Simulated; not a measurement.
# The puckered GeS monolayer under a gate

Aim: charge, voltage and capacitance of the puckered GeS monolayer in a field-effect set-up.

Program: an electronic-structure code. Level of theory: plane-wave DFT, PBE-D3(BJ), built-in PAW. Results are calculated unless marked as measured.

## (1) The starting structure

The cell holds 4 atoms: 2 Ge and 2 S. Its edges and angles: a = 4.470 Å, b = 3.670 Å, c = 35.840 Å, α = 90.0°, β = 90.0°, γ = 90.0°. Vacuum lies along c.

## (2) Relaxation

The starting cell is a guess, so the in-plane lattice and the atoms are relaxed first, with the slab cut off from its images along the normal.

Contents of input.yaml:

```yaml
crystal:
  lattice:
    - [4.47, 0.0, 0.0]
    - [0.0, 3.67, 0.0]
    - [0.0, 0.0, 35.8400000019]
  atoms:
    - { symbol: Ge, position: [0.06, 0.0, 0.4659598214] }
    - { symbol: S, position: [0.44, 0.5, 0.46875] }
    - { symbol: S, position: [0.94, 0.0, 0.53125] }
    - { symbol: Ge, position: [0.56, 0.5, 0.5340401786] }
  periodic: [true, true, false]
kpoints:
  mp_grid: { grid: [8, 8, 1] }
hamiltonian:
  xc: pbe
  dispersion: d3bj
scf:
  occupations: { method: fermi_dirac, width: 0.05 }
  convergence: { dr2_threshold: 1.0e-09 }
relax:
  f_tol: 0.004
  max_steps: 90
  cell: {}
output:
  write_potential: true
  write_density: true
  volumetric_format: npy
```

Launch:

```sh
$ dft run input.yaml --threads 4 --pin off --max-ram 8192MiB --backend cpu --events-out ev --progress --plain --runs-dir out
```

Numbers of over 12 decimals in the logs are rounded to 6 here.

The program printed:

```text
Warning: relax.cell: scf.convergence.dr2_threshold = 1e-9 eV is looser than the 2.58475408558e-10 eV advised for a relaxation that steers and ends on the stress (1e-10 eV for each atom of the cell: 4, times the square of relax.cell.stress_2d_tol = 0.05 N/m over 12.4 Å (the atoms' height at the walk's start and 5 Å past either face), 4.019e-2 GPa, over a crystal's default 0.05). What an SCF threshold leaves in a stress goes as its square root, and in the free energy as the threshold itself, and one threshold admits the most on a small cell: [figures from the program's tests cut] Set scf.convergence.dr2_threshold to 2.58475408558e-10 eV or tighter. [rest of the remark cut]
Engine: dft, aarch64-unknown-linux-gnu
Pseudopotentials: kind: paw
Pseudopotential: Ge, paw, valence charge 14, recommended cutoff 420 eV (normal), Ge.paw
Pseudopotential: S, paw, valence charge 6, recommended cutoff 420 eV (normal), S.paw
Functional definition: PBE
  parameter kappa = 0.804
  parameter beta = 0.066725
  exchange = pbe_x(kappa = kappa, mu = beta*pi^2/3)
  correlation = pbe_c(beta = beta)
Crystal: 4 atoms, lattice volume = 587.952 Å³
Basis set: ecut = 420 eV, 11525 PW (Γ), exchange–correlation on 60×50×480 points (8 copies of the dense FFT grid, shifted against one another)
Bands: 24, of which v1, the nominal top of the filled ones, is band 20 counted from 1 (19 counted from 0)
Symmetry: 4 space group operations
Space group: Pmn21 (ITA 31), of the structure as read, at distance tolerance 8.4e-5 Å
k-points: 25 of 64 (time reversal used)
Non-local potential: Ge, projectors of the file, l = 0: 2, l = 1: 2, l = 2: 3, l = 3: 1
Non-local potential: S, projectors of the file, l = 0: 2, l = 1: 2, l = 2: 2
PAW form: soft (Blöchl's): semilocal exchange-correlation on the pseudo side does not see the compensation charge
PAW one-centre angular grid: Ge, 590 points (default); XC on 64 Gauss nodes
PAW one-centre angular grid: S, 110 points (default); XC on 64 Gauss nodes
Initial density: superposition of atomic densities (neutral atoms: chi_scale 0, normalization atom), corrected by the library's trained network
Initial wavefunctions: pseudopotential atomic-orbital guess
Functional: x = pbe(κ = 0.804, μ = 0.219515), c = pbe(β = 0.066725)
SCF iter   1: F=—  HF=-10395.873978 eV  |F-HF|=—  |Δ(HF+E_count)|=         —  Δρ=9.43e-4  dr2=8.65e-3  ethr=1.77e-3  ⟨swp⟩=9.6  Hψ=3343  notcnv=0
preconditioner: auto → Resta (q_TF=auto, 1.743 Å⁻¹)  ε∞=1.6  [insulator: Δε(μ)=1.526 eV  Ē_g=8.571 eV  σ=0.050 eV  W_gap=1.00  n_scr=46 (ndim 8)  ℏωp=6.8 eV  f_vac=0.811  D(μ)=0.00/eV (n_scr^D=0)  ε∞_Penn≈1.6  vacuum switching on, ρ_ref=5.3e-3 e/Å³]
SCF iter   2: F=—  HF=-10395.872815 eV  |F-HF|=—  |Δ(HF+E_count)|=   1.16e-3  Δρ=4.00e-4  dr2=1.17e-3  ethr=2.16e-5  ⟨swp⟩=3.3  Hψ=1656  notcnv=0
SCF iter   3: F=—  HF=-10395.873221 eV  |F-HF|=—  |Δ(HF+E_count)|=   4.06e-4  Δρ=1.53e-4  dr2=2.20e-4  ethr=2.93e-6  ⟨swp⟩=2.3  Hψ=1122  notcnv=0
SCF iter   4: F=—  HF=-10395.873247 eV  |F-HF|=—  |Δ(HF+E_count)|=   2.59e-5  Δρ=5.38e-5  dr2=3.05e-5  ethr=5.50e-7  ⟨swp⟩=3.2  Hψ=1269  notcnv=0
SCF iter   5: F=—  HF=-10395.873243 eV  |F-HF|=—  |Δ(HF+E_count)|=   3.97e-6  Δρ=1.47e-5  dr2=1.55e-6  ethr=7.62e-8  ⟨swp⟩=2.4  Hψ=887  notcnv=0
SCF iter   6: F=—  HF=-10395.873192 eV  |F-HF|=—  |Δ(HF+E_count)|=   5.13e-5  Δρ=6.53e-6  dr2=1.77e-7  ethr=3.89e-9  ⟨swp⟩=2.8  Hψ=1219  notcnv=0
SCF iter   7: F=—  HF=-10395.873192 eV  |F-HF|=—  |Δ(HF+E_count)|=   4.05e-7  Δρ=1.27e-6  dr2=1.60e-8  ethr=4.42e-10  ⟨swp⟩=2.8  Hψ=1216  notcnv=0
SCF iter   8: F=-10395.873192 eV  HF=-10395.873192 eV  |F-HF|=2.71e-9  |Δ(HF+E_count)|=   4.36e-8  Δρ=3.53e-7  dr2=7.63e-10  ethr=2.50e-12  ⟨swp⟩=9.7  Hψ=5160  notcnv=0
SCF 1 converged in 8 iterations: F = -10395.873192 eV  dr2 = 7.63e-10
  greatest PAW one-centre occupation: 0.998 electrons in one spin orbital (limit 2), on the Ge atom at site 3 (counted from 0), in its partial waves of l = 2
relax step   1: F+E_penalty+E_count = -10395.87319202 eV  Δ(F+E_penalty+E_count) = +0.000e0 eV  max|allowed force component| = 1.412e-1 eV/Å  Δτ_max = 0.0000 Å  P = -1.106 N/m  Ω = 587.952 Å³  fix = [c, alpha, beta]  reactions: c +0.000 N/m  (8 SCF iters, accepted)
Crystal: 4 atoms, lattice volume = 577.921 Å³
Basis set: ecut = 420 eV, 11309 PW (Γ), exchange–correlation on 60×50×480 points (8 copies of the dense FFT grid, shifted against one another)
Initial density: handed on by an earlier stage of this run
Initial wavefunctions: those handed on with the density
iter 1 solved again at ethr=1.04e-5 eV; its pass at ethr=3.10e-3 eV (dr2=4.18e-3 eV) is discarded
SCF iter   1: F=—  HF=-10395.896738 eV  |F-HF|=—  |Δ(HF+E_count)|=         —  Δρ=9.47e-4  dr2=4.30e-3  ethr=1.04e-5  ⟨swp⟩=2.4  Hψ=4297  notcnv=0
preconditioner: auto → Resta (q_TF=auto, 1.748 Å⁻¹)  ε∞=1.6  [insulator: Δε(μ)=1.552 eV  Ē_g=8.630 eV  σ=0.050 eV  W_gap=1.00  n_scr=46 (ndim 8)  ℏωp=6.9 eV  f_vac=0.811  D(μ)=0.00/eV (n_scr^D=0)  ε∞_Penn≈1.6  vacuum switching on, ρ_ref=5.4e-3 e/Å³]
SCF iter   2: F=—  HF=-10395.896144 eV  |F-HF|=—  |Δ(HF+E_count)|=   5.94e-4  Δρ=5.14e-4  dr2=8.59e-4  ethr=1.04e-5  ⟨swp⟩=2.0  Hψ=771  notcnv=0
SCF iter   3: F=—  HF=-10395.896164 eV  |F-HF|=—  |Δ(HF+E_count)|=   2.00e-5  Δρ=1.33e-4  dr2=1.40e-4  ethr=2.15e-6  ⟨swp⟩=2.5  Hψ=832  notcnv=0
SCF iter   4: F=—  HF=-10395.896151 eV  |F-HF|=—  |Δ(HF+E_count)|=   1.35e-5  Δρ=3.27e-5  dr2=4.58e-6  ethr=3.49e-7  ⟨swp⟩=2.9  Hψ=966  notcnv=0
SCF iter   5: F=—  HF=-10395.896167 eV  |F-HF|=—  |Δ(HF+E_count)|=   1.62e-5  Δρ=1.03e-5  dr2=7.27e-7  ethr=1.15e-8  ⟨swp⟩=2.9  Hψ=1198  notcnv=0
SCF iter   6: F=—  HF=-10395.896116 eV  |F-HF|=—  |Δ(HF+E_count)|=   5.05e-5  Δρ=3.22e-6  dr2=4.34e-8  ethr=1.82e-9  ⟨swp⟩=3.0  Hψ=1210  notcnv=0
SCF iter   7: F=—  HF=-10395.896116 eV  |F-HF|=—  |Δ(HF+E_count)|=   1.14e-7  Δρ=7.34e-7  dr2=2.42e-9  ethr=1.09e-10  ⟨swp⟩=3.2  Hψ=1245  notcnv=0
SCF iter   8: F=-10395.896116 eV  HF=-10395.896116 eV  |F-HF|=2.35e-9  |Δ(HF+E_count)|=   2.39e-8  Δρ=1.73e-7  dr2=1.42e-10  ethr=2.50e-12  ⟨swp⟩=10.6  Hψ=4244  notcnv=0
SCF 2 converged in 8 iterations: F = -10395.896116 eV  dr2 = 1.42e-10
relax step   2: F+E_penalty+E_count = -10395.89611644 eV  Δ(F+E_penalty+E_count) = -2.292e-2 eV  max|allowed force component| = 9.814e-2 eV/Å  Δτ_max = 0.0351 Å  P = -0.569 N/m  Ω = 577.921 Å³  energy of the carried Pulay correction = +1.696e-4 eV  fix = [c, alpha, beta]  reactions: c +0.000 N/m  (8 SCF iters, accepted)
Crystal: 4 atoms, lattice volume = 568.453 Å³
[...]
SCF iter   2: F=—  HF=-10395.904088 eV  |F-HF|=—  |Δ(HF+E_count)|=   1.91e-4  Δρ=3.21e-4  dr2=3.77e-4  ethr=4.17e-6  ⟨swp⟩=2.0  Hψ=766  notcnv=0
SCF iter   3: F=—  HF=-10395.904129 eV  |F-HF|=—  |Δ(HF+E_count)|=   4.17e-5  Δρ=7.52e-5  dr2=7.81e-5  ethr=9.43e-7  ⟨swp⟩=2.2  Hψ=861  notcnv=0
SCF iter   4: F=—  HF=-10395.904186 eV  |F-HF|=—  |Δ(HF+E_count)|=   5.71e-5  Δρ=2.54e-5  dr2=3.15e-6  ethr=1.95e-7  ⟨swp⟩=3.1  Hψ=996  notcnv=0
SCF iter   5: F=—  HF=-10395.904138 eV  |F-HF|=—  |Δ(HF+E_count)|=   4.86e-5  Δρ=7.31e-6  dr2=5.44e-7  ethr=7.87e-9  ⟨swp⟩=3.4  Hψ=1266  notcnv=0
SCF iter   6: F=—  HF=-10395.904138 eV  |F-HF|=—  |Δ(HF+E_count)|=   3.52e-8  Δρ=1.87e-6  dr2=2.16e-8  ethr=1.36e-9  ⟨swp⟩=2.7  Hψ=1168  notcnv=0
SCF iter   7: F=—  HF=-10395.904138 eV  |F-HF|=—  |Δ(HF+E_count)|=   4.10e-8  Δρ=6.40e-7  dr2=1.64e-9  ethr=5.40e-11  ⟨swp⟩=3.5  Hψ=1212  notcnv=0
SCF iter   8: F=-10395.904138 eV  HF=-10395.904138 eV  |F-HF|=6.26e-10  |Δ(HF+E_count)|=   1.16e-8  Δρ=1.34e-7  dr2=8.57e-11  ethr=2.50e-12  ⟨swp⟩=10.2  Hψ=4108  notcnv=0
SCF 3 converged in 8 iterations: F = -10395.904138 eV  dr2 = 8.57e-11
relax step   3: F+E_penalty+E_count = -10395.90413772 eV  Δ(F+E_penalty+E_count) = -8.021e-3 eV  max|allowed force component| = 3.564e-2 eV/Å  Δτ_max = 0.0260 Å  P = +0.122 N/m  Ω = 568.453 Å³  energy of the carried Pulay correction = +3.324e-4 eV  fix = [c, alpha, beta]  reactions: c +0.000 N/m  (8 SCF iters, accepted)
[...]
relax step   4: F+E_penalty+E_count = -10395.90455303 eV  Δ(F+E_penalty+E_count) = -4.153e-4 eV  max|allowed force component| = 2.876e-2 eV/Å  Δτ_max = 0.0103 Å  P = +0.005 N/m  Ω = 567.984 Å³  energy of the carried Pulay correction = +3.405e-4 eV  fix = [c, alpha, beta]  reactions: c +0.000 N/m  (7 SCF iters, accepted)
[...]
relax step   5: F+E_penalty+E_count = -10395.90544606 eV  Δ(F+E_penalty+E_count) = -8.930e-4 eV  max|allowed force component| = 1.029e-2 eV/Å  Δτ_max = 0.0073 Å  P = -0.017 N/m  Ω = 567.681 Å³  energy of the carried Pulay correction = +3.458e-4 eV  fix = [c, alpha, beta]  reactions: c +0.000 N/m  (6 SCF iters, accepted)
[...]
relax step   6: F+E_penalty+E_count = -10395.90571217 eV  Δ(F+E_penalty+E_count) = -2.661e-4 eV  max|allowed force component| = 5.410e-3 eV/Å  Δτ_max = 0.0093 Å  P = +0.031 N/m  Ω = 566.090 Å³  energy of the carried Pulay correction = +3.734e-4 eV  fix = [c, alpha, beta]  reactions: c +0.000 N/m  (7 SCF iters, accepted)
[...]
relax step   7: F+E_penalty+E_count = -10395.90580869 eV  Δ(F+E_penalty+E_count) = -9.652e-5 eV  max|allowed force component| = 3.469e-3 eV/Å  Δτ_max = 0.0020 Å  P = +0.011 N/m  Ω = 565.976 Å³  energy of the carried Pulay correction = +3.754e-4 eV  fix = [c, alpha, beta]  reactions: c +0.000 N/m  (6 SCF iters, accepted)
Initial wavefunctions: pseudopotential atomic-orbital guess (no wavefunctions were taken with the density)
iter 1 solved again at ethr=3.69e-7 eV; its pass at ethr=3.10e-3 eV (dr2=1.48e-4 eV) is discarded
SCF iter   1: F=—  HF=-10395.902600 eV  |F-HF|=—  |Δ(HF+E_count)|=         —  Δρ=6.84e-5  dr2=7.11e-7  ethr=3.69e-7  ⟨swp⟩=4.9  Hψ=5673  notcnv=0
preconditioner: auto → Resta (q_TF=auto, 1.754 Å⁻¹)  ε∞=1.6  [insulator: Δε(μ)=1.592 eV  Ē_g=8.666 eV  σ=0.050 eV  W_gap=1.00  n_scr=52 (ndim 8)  ℏωp=7.0 eV  f_vac=0.812  D(μ)=0.00/eV (n_scr^D=0)  ε∞_Penn≈1.6  vacuum switching on, ρ_ref=5.4e-3 e/Å³]
SCF iter   2: F=—  HF=-10395.904340 eV  |F-HF|=—  |Δ(HF+E_count)|=   1.74e-3  Δρ=3.45e-5  dr2=2.26e-7  ethr=1.78e-9  ⟨swp⟩=4.0  Hψ=1475  notcnv=0
SCF iter   3: F=—  HF=-10395.905319 eV  |F-HF|=—  |Δ(HF+E_count)|=   9.79e-4  Δρ=7.10e-6  dr2=3.66e-8  ethr=5.66e-10  ⟨swp⟩=3.1  Hψ=986  notcnv=0
SCF iter   4: F=—  HF=-10395.905421 eV  |F-HF|=—  |Δ(HF+E_count)|=   1.01e-4  Δρ=1.07e-6  dr2=2.47e-9  ethr=9.15e-11  ⟨swp⟩=4.2  Hψ=1449  notcnv=0
SCF iter   5: F=-10395.905427 eV  HF=-10395.905427 eV  |F-HF|=1.09e-7  |Δ(HF+E_count)|=   6.30e-6  Δρ=1.45e-7  dr2=1.77e-10  ethr=2.50e-12  ⟨swp⟩=14.6  Hψ=4735  notcnv=0
SCF 8 converged in 5 iterations: F = -10395.905427 eV  dr2 = 1.77e-10
relax step   8: F+E_penalty+E_count = -10395.90542695 eV  Δ(F+E_penalty+E_count) = +3.817e-4 eV  max|allowed force component| = 3.492e-3 eV/Å  Δτ_max = 0.0000 Å  P = +0.011 N/m  Ω = 565.976 Å³  fix = [c, alpha, beta]  reactions: c +0.000 N/m  stress off target by 1.68e-2 N/m on what of the cell is left free  SCF on the basis re-selected at this cell (its energy is not comparable with the rows above)  (5 SCF iters)
basis re-selected at this cell: Δ(F+E_penalty+E_count) = +3.817e-4 eV, ΔP = +0.001 N/m vs the last step (what re-selecting the basis moved, of the pressure what is left beyond the Pulay correction that the steps carried, after the strain that the cell walked since its last selection, with what the two solves' SCF thresholds leave and, on support functions, any second-order correction that the steps lacked; it is no m [...]
WARN: The input density's exchange-correlation potential varies sharply where the density is thin. Do not read a vacuum level from v_tot or v_xc, or from such a field of the output density. On a cell that repeats whose density bears no net charge and no dipole along the vacuum's axis use v_es (v_loc + v_h of the components); under efield.dipole_correction with no amplitude use v_es + v_field, which holds any external [...]
SCF converged after 5 iterations
Free energy (F): -10395.905427 eV
Harris-Foulkes:  -10395.905427 eV  (|F-HF|=1.09e-7)
Internal energy: -10395.905427 eV  (E = F + TS)
E sigma→0 (E₀):  -10395.905427 eV
Entropy (-TS):   -0.000000 eV (-0.000 meV/atom)
Fermi energy:    -4.077234 eV
--- Per-component energies (eV) ---
  E_band       = -789.001990
  E_kinetic    = 431.093929
  E_local      = -73595.956291  (includes V_loc(G=0)·N_el)
  E_nonlocal   = 885.474323
  E_hartree    = 36204.538723
  E_xc         = -343.928156
  E_vxc        = -301.556494  (∫ρ·V_xc dr)
  E_paw        = -5230.252513  (= ΣΔE_a)
  E_vpaw       = -617.136848  (= ΣTr[D̂ρ^β])
  E_aug_tail   = 0.000596  (compensation charges beyond the density's cutoff)
  E_ewald      = 31254.005396
  E_disp       = -0.881434  (pairwise vdW)
  E_smearing   = -0.000000  (= −TS)
  E_closure    = 0.000000  (closes the sum)
  Σ components = -10395.905427   (vs F -10395.905427, Δ=0.00e0)
--- Forces (eV/Å), atoms counted from 1 ---
  atom   1  Ge     0.00138774     0.00000000    -0.00302327
  atom   2  S     -0.00138794     0.00000000    -0.00349230
  atom   3  S     -0.00138794     0.00000000     0.00349230
  atom   4  Ge     0.00138774     0.00000000     0.00302327
  max |Σ_I F_I| component: 3.96e-7 eV/Å
--- 2D stress c σ (N/m, compression-positive) ---
        0.005820       0.000000       0.000000
        0.000000       0.016799       0.000000
        0.000000       0.000000       0.000000
  P = ½ c Tr σ = 0.0113 N/m
--- Band table (eV; the first three rows and the last of 25) ---
  k-point 0: bands = [... 16 lower, -7.9808, -6.5980, -6.5377, -5.0045, -3.2015, -1.9760, -1.2692, -0.5674]
  k-point 1: bands = [... 16 lower, -8.0659, -6.8150, -6.2592, -5.0921, -3.0750, -1.5804, -1.3918, -0.8055]
  k-point 2: bands = [... 16 lower, -7.8533, -6.8879, -5.9232, -5.3877, -2.6840, -2.6543, -1.4803, -1.1827]
  k-point 24: bands = [... 16 lower, -8.6018, -8.6018, -6.2917, -6.2917, -1.3132, -1.3132, 0.0128, 0.0128]
  the weakly bound empty levels are not read free of the cell's end (no_gap_told)
--- Relaxed structure (7 steps of the walk, 7 accepted, 1 SCFs on fresh bases) ---
  F+E_penalty+E_count = -10395.90542695 eV   max|allowed force component| = 3.492e-3 eV/Å   (the final SCF, on the basis selected at the relaxed cell)
  cell:  # Å, volume = 565.9758 Å³
    - [4.284295, 0.0, 0.0]
    - [0.0, 3.685958, 0.0]
    - [0.0, 0.0, 35.8400000019]
  atoms:
    - { symbol: Ge, position: [0.057842, 0, 0.464334] }
    - { symbol: S, position: [0.442158, 0.500000, 0.469934] }
    - { symbol: S, position: [0.942158, 0, 0.530066] }
    - { symbol: Ge, position: [0.557842, 0.500000, 0.535666] }
```

Run time: 59 s. Hardware: 4 threads of Arm Neoverse V1, shared host; peak memory 0.9 GiB.

The steps of the relaxation:

| step | energy less that of the first step (eV) | largest force component (eV/Å) | volume (Å³) |
| --- | --- | --- | --- |
| 1 | 0.0000 | 0.1412 | 587.95 |
| 2 | -0.0229 | 0.0981 | 577.92 |
| 3 | -0.0309 | 0.0356 | 568.45 |
| 4 | -0.0314 | 0.0288 | 567.98 |
| 5 | -0.0323 | 0.0103 | 567.68 |
| 6 | -0.0325 | 0.0054 | 566.09 |
| 7 | -0.0326 | 0.0035 | 565.98 |
| 8* | -0.0322 | 0.0035 | 565.98 |

Relaxation steps marked * repeat the geometry before them on a plane-wave basis chosen anew for their cell, so energy and pressure can jump there.

Forces are held to the 4 operations that the run works with; a distortion that breaks them can't arise in this run.

| cell as run | before | after | change |
| --- | --- | --- | --- |
| a (Å) | 4.470 | 4.284 | -4.2 % |
| b (Å) | 3.670 | 3.686 | +0.4 % |

The atoms that moved most (Å, along periodic axes as changes of fractional coordinates times the final cell, across vacuum about the mean position):

| atom | dx | dy | dz | length |
| --- | --- | --- | --- | --- |
| Ge1 | -0.009 | 0.000 | -0.058 | 0.059 |
| Ge4 | -0.009 | 0.000 | 0.058 | 0.059 |
| S2 | 0.009 | 0.000 | 0.042 | 0.043 |
| S3 | 0.009 | 0.000 | -0.042 | 0.043 |

The relaxed structure:

```xyz
4
Lattice="4.2843 0.0000 0.0000 0.0000 3.6860 0.0000 0.0000 0.0000 35.8400" Properties=species:S:1:pos:R:3
Ge    0.2478    0.0000   16.6417
S     1.8943    1.8430   16.8424
S     4.0365    0.0000   18.9976
Ge    2.3900    1.8430   19.1983
```

The lattice constant a goes from 4.470 to 4.284 Å.

[end of part 1 of 3]

[Logs are printed without paths, hosts, clocks, repeated set-up lines and the standing remarks that a program may print on its own settings, such as how far it seeks lower states.]

[Hosts, paths, dates, database ids (printed as entryN), source tags and the programs' standing remarks are cut or masked in the printed files.]

[Maps of the electrostatic potential energy from the program leave out the sawtooth potential of an applied field or a dipole correction, so their vacuum need not be flat; planar profiles and work functions include it.]
